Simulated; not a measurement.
# Ta(100) / 5 layers CaO / Ta(100) under bias

Aim: the current through Ta(100) / 5 layers CaO / Ta(100) against voltage, with the density solved under bias.

Calculated with an electronic-structure code; plane-wave DFT, PBE+D3(BJ), PAW files; relaxation of a short slab with its lowest layers held; PAW set soft_1, in the first sound run; inputs show where later runs differ.

### 1. The structure

The cell holds 18 atoms: 8 Ta, 5 O and 5 Ca. Its edges and angles: a = 3.303 Å, b = 3.303 Å, c = 39.439 Å, α = 90.0°, β = 90.0°, γ = 90.0°. It derives from CaO and Ta. Vacuum lies along c.

### 2. Relaxing the junction's middle

The distances at the junction aren't known in advance. A short slab of four layers a side finds them cheaply; its lowest layers are held. D3(BJ) dispersion is added in case the barrier binds weakly; it also acts between the metal's atoms, where it tends to overbind.

The input, input.yaml:

```yaml
crystal:
  lattice:
    - [3.30256, 0.0, 0.0]
    - [0.0, 3.30256, 0.0]
    - [0.0, 0.0, 39.4391806653]
  atoms:
    - { symbol: Ta, position: [0.5, 0.5, 0.1521329779] }
    - { symbol: Ta, position: [0.0, 0.0, 0.1940020018] }
    - { symbol: Ta, position: [0.5, 0.5, 0.2358710258] }
    - { symbol: Ta, position: [0.0, 0.0, 0.2777400497] }
    - { symbol: O, position: [0.0, 0.0, 0.3363125249] }
    - { symbol: Ca, position: [0.5, 0.5, 0.3363125249] }
    - { symbol: O, position: [0.5, 0.5, 0.3991396402] }
    - { symbol: Ca, position: [0.0, 0.0, 0.3991396402] }
    - { symbol: O, position: [0.0, 0.0, 0.4619667555] }
    - { symbol: Ca, position: [0.5, 0.5, 0.4619667555] }
    - { symbol: O, position: [0.5, 0.5, 0.5247938709] }
    - { symbol: Ca, position: [0.0, 0.0, 0.5247938709] }
    - { symbol: O, position: [0.0, 0.0, 0.5876209862] }
    - { symbol: Ca, position: [0.5, 0.5, 0.5876209862] }
    - { symbol: Ta, position: [0.0, 0.0, 0.6461934613] }
    - { symbol: Ta, position: [0.5, 0.5, 0.6880624853] }
    - { symbol: Ta, position: [0.0, 0.0, 0.7299315092] }
    - { symbol: Ta, position: [0.5, 0.5, 0.7718005332] }
kpoints:
  mp_grid: { grid: [8, 8, 1] }
hamiltonian:
  xc: pbe
  dispersion: d3bj
  pseudopotentials: { kind: paw, paw: { folder: soft_1 } }
scf:
  occupations: { method: fermi_dirac, width: 0.1 }
relax:
  f_tol: 0.03
  max_steps: 80
  constraints: [{ sites: [0, 1] }]
output:
  write_potential: true
  write_density: true
  volumetric_format: npy
```

Started as:

```sh
$ dft run input.yaml --threads 4 --pin off --max-ram 15360MiB --backend cpu --events-out ev --progress --plain --runs-dir out
```

Numbers of over 12 decimals in the logs are rounded to 6 here.

What it wrote:

```text
Warning: crystal.symmetry: narrowed to the stabiliser of the relax constraints — unitary ops 16 → 8; lowered at sites 0, 1, 16, 17 (the operations that carried what is held of a site onto what its image site leaves free; the constrained walk keeps no symmetry that its constraints do not admit)
Engine: dft, aarch64-unknown-linux-gnu
Pseudopotentials: kind: paw
Pseudopotential: Ta, paw, valence charge 13, recommended cutoff 420 eV (normal), soft_1/Ta.paw
Pseudopotential: O, paw, valence charge 6, recommended cutoff 420 eV (normal), soft_1/O.paw
Pseudopotential: Ca, paw, valence charge 10, recommended cutoff 420 eV (normal), soft_1/Ca.paw
Functional definition: PBE
  parameter kappa = 0.804
  parameter beta = 0.066725
  exchange = pbe_x(kappa = kappa, mu = beta*pi^2/3)
  correlation = pbe_c(beta = beta)
Crystal: 18 atoms, lattice volume = 430.159 Å³
Basis set: ecut = 420 eV, 8491 PW (Γ), exchange–correlation on 48×48×540 points (8 copies of the dense FFT grid, shifted against one another)
Bands: 111, of which v1, the nominal top of the filled ones, is band 92 counted from 1 (91 counted from 0)
Symmetry: 8 space group operations
k-points: 15 of 64
Non-local potential: Ta, projectors of the file, l = 0: 3, l = 1: 2, l = 2: 2, l = 3: 1
Non-local potential: O, projectors of the file, l = 0: 2, l = 1: 2, l = 2: 1
Non-local potential: Ca, projectors of the file, l = 0: 3, l = 1: 2, l = 2: 2
PAW form: soft (Blöchl's): semilocal exchange-correlation on the pseudo side does not see the compensation charge
PAW one-centre angular grid: Ta, 590 points (default); XC on 64 Gauss nodes
PAW one-centre angular grid: O, 110 points (default); XC on 64 Gauss nodes
PAW one-centre angular grid: Ca, 110 points (default); XC on 64 Gauss nodes
Initial density: superposition of atomic densities (neutral atoms: chi_scale 0, normalization atom)
Initial wavefunctions: pseudopotential atomic-orbital guess
Functional: x = pbe(κ = 0.804, μ = 0.219515), c = pbe(β = 0.066725)
SCF iter   1: F=—  HF=-91419.833934 eV  |F-HF|=—  |Δ(HF+E_count)|=         —  Δρ=9.11e-2  dr2=1.60e2  ethr=3.10e-3  ⟨swp⟩=16.1  Hψ=10508  notcnv=0
preconditioner: auto → LDOS  [metal: Δε(μ)=0.035 eV  Ē_g=6.490 eV  σ=0.100 eV  W_gap=0.09  n_scr=96 (ndim 8)  ℏωp=15.0 eV  f_vac=0.288  D(μ)=10.68/eV (n_scr^D=70)  β→1.0]
SCF iter   2: F=—  HF=-91462.303923 eV  |F-HF|=—  |Δ(HF+E_count)|=    4.25e1  Δρ=2.41e-1  dr2=4.74e3  ethr=3.10e-3  ⟨swp⟩=17.3  Hψ=19604  notcnv=0  defer=27  recentre
SCF iter   3: F=—  HF=-91409.695015 eV  |F-HF|=—  |Δ(HF+E_count)|=    5.26e1  Δρ=4.81e-2  dr2=8.31e1  ethr=3.10e-3  ⟨swp⟩=15.6  Hψ=10886  notcnv=0  defer=21
SCF iter   4: F=—  HF=-91406.271320 eV  |F-HF|=—  |Δ(HF+E_count)|=    3.42e0  Δρ=1.46e-2  dr2=5.93e0  ethr=3.10e-3  ⟨swp⟩=8.7  Hψ=4524  notcnv=0  defer=21
SCF iter   5: F=—  HF=-91405.384751 eV  |F-HF|=—  |Δ(HF+E_count)|=   8.87e-1  Δρ=5.51e-3  dr2=1.26e0  ethr=3.10e-3  ⟨swp⟩=4.9  Hψ=2951  notcnv=0  defer=8
SCF iter   6: F=—  HF=-91405.290646 eV  |F-HF|=—  |Δ(HF+E_count)|=   9.41e-2  Δρ=1.67e-2  dr2=1.13e0  ethr=6.86e-4  ⟨swp⟩=6.9  Hψ=3699  notcnv=0  defer=19
SCF iter   7: F=—  HF=-91405.090986 eV  |F-HF|=—  |Δ(HF+E_count)|=   2.00e-1  Δρ=3.96e-3  dr2=2.51e-1  ethr=6.14e-4  ⟨swp⟩=5.9  Hψ=3380  notcnv=0  defer=25
SCF iter   8: F=—  HF=-91405.042397 eV  |F-HF|=—  |Δ(HF+E_count)|=   4.86e-2  Δρ=1.55e-3  dr2=1.21e-1  ethr=1.37e-4  ⟨swp⟩=3.5  Hψ=2630  notcnv=0  defer=16
SCF iter   9: F=—  HF=-91405.042079 eV  |F-HF|=—  |Δ(HF+E_count)|=   3.18e-4  Δρ=7.99e-4  dr2=2.14e-2  ethr=6.56e-5  ⟨swp⟩=3.2  Hψ=1969  notcnv=0  defer=20
SCF iter  10: F=—  HF=-91405.039919 eV  |F-HF|=—  |Δ(HF+E_count)|=   2.16e-3  Δρ=4.05e-4  dr2=1.38e-3  ethr=1.16e-5  ⟨swp⟩=3.5  Hψ=2676  notcnv=0  defer=13
SCF iter  11: F=—  HF=-91405.039852 eV  |F-HF|=—  |Δ(HF+E_count)|=   6.63e-5  Δρ=1.89e-4  dr2=1.49e-3  ethr=7.49e-7  ⟨swp⟩=3.1  Hψ=2676  notcnv=0  defer=9
SCF iter  12: F=—  HF=-91405.039870 eV  |F-HF|=—  |Δ(HF+E_count)|=   1.78e-5  Δρ=7.16e-5  dr2=1.14e-4  ethr=7.49e-7  ⟨swp⟩=2.1  Hψ=1902  notcnv=0  defer=8
SCF iter  13: F=-91405.039872 eV  HF=-91405.039873 eV  |F-HF|=1.49e-6  |Δ(HF+E_count)|=   2.80e-6  Δρ=2.20e-5  dr2=3.96e-6  ethr=1.22e-8  ⟨swp⟩=13.9  Hψ=16165  notcnv=0
SCF 1 converged in 13 iterations: F = -91405.039872 eV  dr2 = 3.96e-6
  Residual-converged pass: ⟨swp⟩=1.1  Hψ=1726  notcnv=0  max |occ|·‖R‖ = 7.0e-9 eV (tolerance 1.0e-8 eV)  dr2=3.96e-6  dr2_onsite=4.51e-8  max |Δocc| = 4.3e-11
  greatest PAW one-centre occupation: 0.999 electrons in one spin orbital (limit 2), on the Ta atom at site 16 (counted from 0), in its partial waves of l = 0
relax step   1: F+E_penalty+E_count = -91405.03987157 eV  Δ(F+E_penalty+E_count) = +0.000e0 eV  max|allowed force component| = 9.895e-1 eV/Å  Δτ_max = 0.0000 Å  (13 SCF iters, dr2 threshold 2.25e-5 eV, accepted)
Initial density: handed on by an earlier stage of this run
Initial wavefunctions: those handed on with the density
SCF iter   1: F=—  HF=-91405.324505 eV  |F-HF|=—  |Δ(HF+E_count)|=         —  Δρ=9.92e-3  dr2=6.77e0  ethr=3.10e-3  ⟨swp⟩=9.1  Hψ=4913  notcnv=0  defer=9
preconditioner: auto → LDOS  [metal: Δε(μ)=0.010 eV  Ē_g=6.979 eV  σ=0.100 eV  W_gap=0.02  n_scr=96 (ndim 8)  ℏωp=16.0 eV  f_vac=0.294  D(μ)=11.49/eV (n_scr^D=78)  β→1.0]
SCF iter   2: F=—  HF=-91405.191033 eV  |F-HF|=—  |Δ(HF+E_count)|=   1.33e-1  Δρ=4.47e-3  dr2=2.90e-1  ethr=3.10e-3  ⟨swp⟩=3.2  Hψ=2113  notcnv=0  defer=12
SCF iter   3: F=—  HF=-91405.168899 eV  |F-HF|=—  |Δ(HF+E_count)|=   2.21e-2  Δρ=1.75e-3  dr2=4.60e-2  ethr=1.57e-4  ⟨swp⟩=2.3  Hψ=2537  notcnv=0  defer=13
SCF iter   4: F=—  HF=-91405.164727 eV  |F-HF|=—  |Δ(HF+E_count)|=   4.17e-3  Δρ=9.08e-4  dr2=7.55e-3  ethr=2.50e-5  ⟨swp⟩=2.2  Hψ=2371  notcnv=0  defer=12
SCF iter   5: F=—  HF=-91405.164530 eV  |F-HF|=—  |Δ(HF+E_count)|=   1.98e-4  Δρ=8.33e-4  dr2=3.58e-3  ethr=4.10e-6  ⟨swp⟩=2.4  Hψ=2280  notcnv=0  defer=12
SCF iter   6: F=—  HF=-91405.163926 eV  |F-HF|=—  |Δ(HF+E_count)|=   6.03e-4  Δρ=2.03e-4  dr2=5.56e-4  ethr=1.95e-6  ⟨swp⟩=2.5  Hψ=2462  notcnv=0  defer=12
SCF iter   7: F=—  HF=-91405.163889 eV  |F-HF|=—  |Δ(HF+E_count)|=   3.75e-5  Δρ=8.71e-5  dr2=1.09e-4  ethr=3.02e-7  ⟨swp⟩=2.2  Hψ=2306  notcnv=0  defer=11
SCF iter   8: F=-91405.163876 eV  HF=-91405.163893 eV  |F-HF|=1.68e-5  |Δ(HF+E_count)|=   3.73e-6  Δρ=6.26e-5  dr2=2.27e-5  ethr=3.33e-8  ⟨swp⟩=12.7  Hψ=15636  notcnv=0
SCF 2 converged in 8 iterations: F = -91405.163876 eV  dr2 = 2.27e-5
  greatest PAW one-centre occupation: 0.999 electrons in one spin orbital (limit 2), on the Ta atom at site 1 (counted from 0), in its partial waves of l = 0
[...]
SCF iter   4: F=—  HF=-91405.242447 eV  |F-HF|=—  |Δ(HF+E_count)|=   7.62e-3  Δρ=1.54e-3  dr2=1.95e-2  ethr=5.76e-5  ⟨swp⟩=2.1  Hψ=2704  notcnv=0  defer=10
SCF iter   5: F=—  HF=-91405.241045 eV  |F-HF|=—  |Δ(HF+E_count)|=   1.40e-3  Δρ=6.84e-4  dr2=4.88e-3  ethr=1.06e-5  ⟨swp⟩=2.1  Hψ=2273  notcnv=0  defer=9
SCF iter   6: F=—  HF=-91405.240659 eV  |F-HF|=—  |Δ(HF+E_count)|=   3.87e-4  Δρ=1.24e-4  dr2=3.05e-4  ethr=2.65e-6  ⟨swp⟩=2.4  Hψ=2403  notcnv=0  defer=9
SCF iter   7: F=—  HF=-91405.240654 eV  |F-HF|=—  |Δ(HF+E_count)|=   4.66e-6  Δρ=9.29e-5  dr2=7.32e-5  ethr=1.66e-7  ⟨swp⟩=2.2  Hψ=2311  notcnv=0  defer=9
SCF iter   8: F=-91405.240627 eV  HF=-91405.240657 eV  |F-HF|=3.03e-5  |Δ(HF+E_count)|=   3.10e-6  Δρ=9.22e-5  dr2=3.84e-5  ethr=2.24e-8  ⟨swp⟩=13.9  Hψ=17189  notcnv=0
SCF 3 converged in 8 iterations: F = -91405.240627 eV  dr2 = 3.84e-5
relax step   3: F+E_penalty+E_count = -91405.24062704 eV  Δ(F+E_penalty+E_count) = -7.675e-2 eV  max|allowed force component| = 3.752e-1 eV/Å  Δτ_max = 0.1943 Å  (8 SCF iters, dr2 threshold 4.11e-5 eV, accepted)
[...]
relax step   4: F+E_penalty+E_count = -91405.31749043 eV  Δ(F+E_penalty+E_count) = -7.686e-2 eV  max|allowed force component| = 1.288e-1 eV/Å  Δτ_max = 0.2000 Å  (9 SCF iters, dr2 threshold 3.01e-5 eV, accepted)
[...]
relax step   5: F+E_penalty+E_count = -91405.35854526 eV  Δ(F+E_penalty+E_count) = -4.105e-2 eV  max|allowed force component| = 6.067e-2 eV/Å  Δτ_max = 0.1951 Å  (10 SCF iters, dr2 threshold 1.96e-6 eV, accepted)
[...]
relax step   6: F+E_penalty+E_count = -91405.36843864 eV  Δ(F+E_penalty+E_count) = -9.893e-3 eV  max|allowed force component| = 7.180e-2 eV/Å  Δτ_max = 0.1677 Å  (12 SCF iters, accepted)
[...]
relax step   7: F+E_penalty+E_count = -91405.36904440 eV  Δ(F+E_penalty+E_count) = -6.058e-4 eV  max|allowed force component| = 3.551e-2 eV/Å  Δτ_max = 0.0112 Å  (7 SCF iters, dr2 threshold 1.14e-6 eV, accepted)
SCF iter   1: F=—  HF=-91405.369146 eV  |F-HF|=—  |Δ(HF+E_count)|=         —  Δρ=2.33e-4  dr2=3.46e-3  ethr=1.44e-5  ⟨swp⟩=2.0  Hψ=2781  notcnv=0  defer=12
preconditioner: auto → LDOS  [metal: Δε(μ)=0.013 eV  Ē_g=7.103 eV  σ=0.100 eV  W_gap=0.03  n_scr=96 (ndim 8)  ℏωp=16.0 eV  f_vac=0.311  D(μ)=12.39/eV (n_scr^D=88)  β→1.0]
SCF iter   2: F=—  HF=-91405.369071 eV  |F-HF|=—  |Δ(HF+E_count)|=   7.48e-5  Δρ=1.09e-4  dr2=2.05e-4  ethr=1.88e-6  ⟨swp⟩=1.8  Hψ=1934  notcnv=0  defer=12
SCF iter   3: F=—  HF=-91405.369061 eV  |F-HF|=—  |Δ(HF+E_count)|=   1.01e-5  Δρ=4.92e-5  dr2=2.36e-5  ethr=1.11e-7  ⟨swp⟩=2.0  Hψ=2730  notcnv=0  defer=12
SCF iter   4: F=—  HF=-91405.369156 eV  |F-HF|=—  |Δ(HF+E_count)|=   9.56e-5  Δρ=2.76e-5  dr2=3.85e-6  ethr=1.28e-8  ⟨swp⟩=2.0  Hψ=2965  notcnv=0  defer=12
SCF iter   5: F=—  HF=-91405.369156 eV  |F-HF|=—  |Δ(HF+E_count)|=   1.56e-7  Δρ=1.50e-5  dr2=1.08e-6  ethr=2.09e-9  ⟨swp⟩=2.8  Hψ=2381  notcnv=0  defer=12
SCF iter   6: F=-91405.369156 eV  HF=-91405.369156 eV  |F-HF|=2.61e-8  |Δ(HF+E_count)|=   4.16e-8  Δρ=3.54e-6  dr2=9.78e-8  ethr=5.43e-11  ⟨swp⟩=9.5  Hψ=12920  notcnv=0
SCF 8 converged in 6 iterations: F = -91405.369156 eV  dr2 = 9.78e-8
relax step   8: F+E_penalty+E_count = -91405.36915605 eV  Δ(F+E_penalty+E_count) = -1.117e-4 eV  max|allowed force component| = 3.654e-3 eV/Å  Δτ_max = 0.0055 Å  (6 SCF iters, accepted)
NSCF: frozen V_eff on 15 k-points
the band table was solved once a step of the walk had ended and its energy, with any forces and stress, was formed, with the checks that follow a solve (8477 applications of the Hamiltonian). They found nothing against the state; the energy, forces and stress were not computed again (output.eigenvalues in the input reference)
WARN: The output density's exchange-correlation potential varies sharply where the density is thin. Do not read a vacuum level from v_tot or v_xc, or from such a field of the output density. On a cell that repeats whose density bears no net charge and no dipole along the vacuum's axis use v_es (v_loc + v_h of the components); under efield.dipole_correction with no amplitude use v_es + v_field, which holds any externa [...]
SCF converged after 6 iterations
Free energy (F): -91405.369156 eV
Harris-Foulkes:  -91405.369156 eV  (|F-HF|=2.61e-8)
Internal energy: -91404.962816 eV  (E = F + TS)
E sigma→0 (E₀):  -91405.165986 eV
Entropy (-TS):   -0.406340 eV (-22.574 meV/atom)
Fermi energy:    8.631249 eV
--- Per-component energies (eV) ---
  E_band       = -2616.857536
  E_kinetic    = 5279.572693
  E_local      = -219188.211419  (includes V_loc(G=0)·N_el)
  E_nonlocal   = 626.250014
  E_hartree    = 107598.365783
  E_xc         = -3575.477842
  E_vxc        = -3130.476037  (∫ρ·V_xc dr)
  E_paw        = -71576.881805  (= ΣΔE_a)
  E_vpaw       = -1400.752125  (= ΣTr[D̂ρ^β])
  E_aug_tail   = 0.004530  (compensation charges beyond the density's cutoff)
  E_ewald      = 89438.428650
  E_disp       = -7.013421  (pairwise vdW)
  E_smearing   = -0.406340  (= −TS)
  E_closure    = 0.000000  (closes the sum)
  Σ components = -91405.369156   (vs F -91405.369156, Δ=0.00e0)
--- Forces (eV/Å), atoms counted from 1 ---
  atom   1  Ta    -0.00000000     0.00000000     0.85957836
  atom   2  Ta     0.00000000     0.00000000    -0.86163773
  atom   3  Ta    -0.00000000     0.00000000     0.00054520
  atom   4  Ta     0.00000000     0.00000000    -0.00048017
  atom   5  O      0.00000000     0.00000000     0.00241462
  atom   6  Ca    -0.00000000     0.00000000    -0.00222602
  atom   7  O     -0.00000000     0.00000000     0.00071072
  atom   8  Ca    -0.00000000     0.00000000    -0.00081193
  atom   9  O     -0.00000000     0.00000000    -0.00095031
  atom  10  Ca    -0.00000000     0.00000000     0.00167329
  atom  11  O      0.00000000     0.00000000     0.00240506
  atom  12  Ca     0.00000000     0.00000000    -0.00299336
  atom  13  O      0.00000000     0.00000000     0.00365400
  atom  14  Ca    -0.00000000     0.00000000    -0.00195773
  atom  15  Ta    -0.00000000     0.00000000    -0.00014547
  atom  16  Ta     0.00000000     0.00000000     0.00039847
  atom  17  Ta     0.00000000     0.00000000     0.00039955
  atom  18  Ta    -0.00000000     0.00000000    -0.00047724
  max |Σ_I F_I| component: 9.93e-5 eV/Å
--- Band table (eV; the first three rows and the last of 15) ---
  k-point 0: bands = [... 88 lower, 9.0545, 9.0575, 9.0575, 9.1312, 9.1842, 9.1842, 9.2568, 9.3186, ... 15 higher]
  k-point 1: bands = [... 88 lower, 8.5274, 8.6108, 8.6735, 8.8028, 9.2748, 9.2786, 9.3194, 9.4784, ... 15 higher]
  k-point 2: bands = [... 88 lower, 7.8956, 8.0125, 8.4998, 8.6240, 9.0618, 9.0994, 9.1567, 9.2325, ... 15 higher]
  k-point 14: bands = [... 88 lower, 7.9041, 7.9041, 7.9453, 7.9453, 8.9162, 8.9162, 9.2540, 9.2540, ... 15 higher]
--- Relaxed structure (8 steps of the walk, 8 accepted, 0 SCFs on fresh bases) ---
  F+E_penalty+E_count = -91405.36915605 eV   max|allowed force component| = 3.654e-3 eV/Å
  atoms:
    - { symbol: Ta, position: [0.500000, 0.500000, 0.152133] }
    - { symbol: Ta, position: [0.0, 0.0, 0.194002] }
    - { symbol: Ta, position: [0.500000, 0.500000, 0.235801] }
    - { symbol: Ta, position: [0, 0.0, 0.274172] }
    - { symbol: O, position: [0, 0.0, 0.329639] }
    - { symbol: Ca, position: [0.500000, 0.500000, 0.330485] }
    - { symbol: O, position: [0.500000, 0.500000, 0.391666] }
    - { symbol: Ca, position: [0, 0.0, 0.391767] }
    - { symbol: O, position: [0, 0.0, 0.452916] }
    - { symbol: Ca, position: [0.500000, 0.500000, 0.452925] }
    - { symbol: O, position: [0.500000, 0.500000, 0.514151] }
    - { symbol: Ca, position: [0, 0.0, 0.514089] }
    - { symbol: O, position: [0, 0.0, 0.576197] }
    - { symbol: Ca, position: [0.500000, 0.500000, 0.575363] }
    - { symbol: Ta, position: [0, 0.0, 0.631557] }
    - { symbol: Ta, position: [0.500000, 0.500000, 0.670201] }
    - { symbol: Ta, position: [0, 0.0, 0.712490] }
    - { symbol: Ta, position: [0.500000, 0.500000, 0.750425] }
```

It took 3.8 min on 4 threads of Arm Neoverse V1, shared host; peak memory 1.4 GiB.

The steps of the relaxation:

| step | energy less that of the first step (eV) | largest force component (eV/Å) |
| --- | --- | --- |
| 1 | 0.0000 | 0.9895 |
| 2 | -0.1240 | 0.8112 |
| 3 | -0.2008 | 0.3752 |
| 4 | -0.2776 | 0.1288 |
| 5 | -0.3187 | 0.0607 |
| 6 | -0.3286 | 0.0718 |
| 7 | -0.3292 | 0.0355 |
| 8 | -0.3293 | 0.0037 |

The atoms that moved most (Å):

| atom | dx | dy | dz | length |
| --- | --- | --- | --- | --- |
| Ta18 | 0.000 | 0.000 | -0.843 | 0.843 |
| Ta16 | 0.000 | 0.000 | -0.704 | 0.704 |
| Ta17 | 0.000 | 0.000 | -0.688 | 0.688 |
| Ta15 | 0.000 | 0.000 | -0.577 | 0.577 |
| Ca14 | 0.000 | 0.000 | -0.483 | 0.483 |
| O13 | 0.000 | 0.000 | -0.451 | 0.451 |
| Ca12 | 0.000 | 0.000 | -0.422 | 0.422 |
| O11 | 0.000 | 0.000 | -0.420 | 0.420 |

This step gave:

| Quantity | Value |
| --- | --- |
| free energy | -91405.3692 eV |
| energy at zero smearing | -91405.1660 eV |
| Fermi energy | 8.631 eV |

The largest force component on a free atom ends at 0.0037 eV/Å, under the tolerance of 0.03, after 8 steps.

(Part 1 of 2 ends here.)

[Logs are printed without paths, hosts, clocks, repeated set-up lines and the standing remarks that a program may print on its own settings, such as how far it seeks lower states.]

[Hosts, paths, dates, database ids (printed as entryN), source tags and the programs' standing remarks are cut or masked in the printed files.]
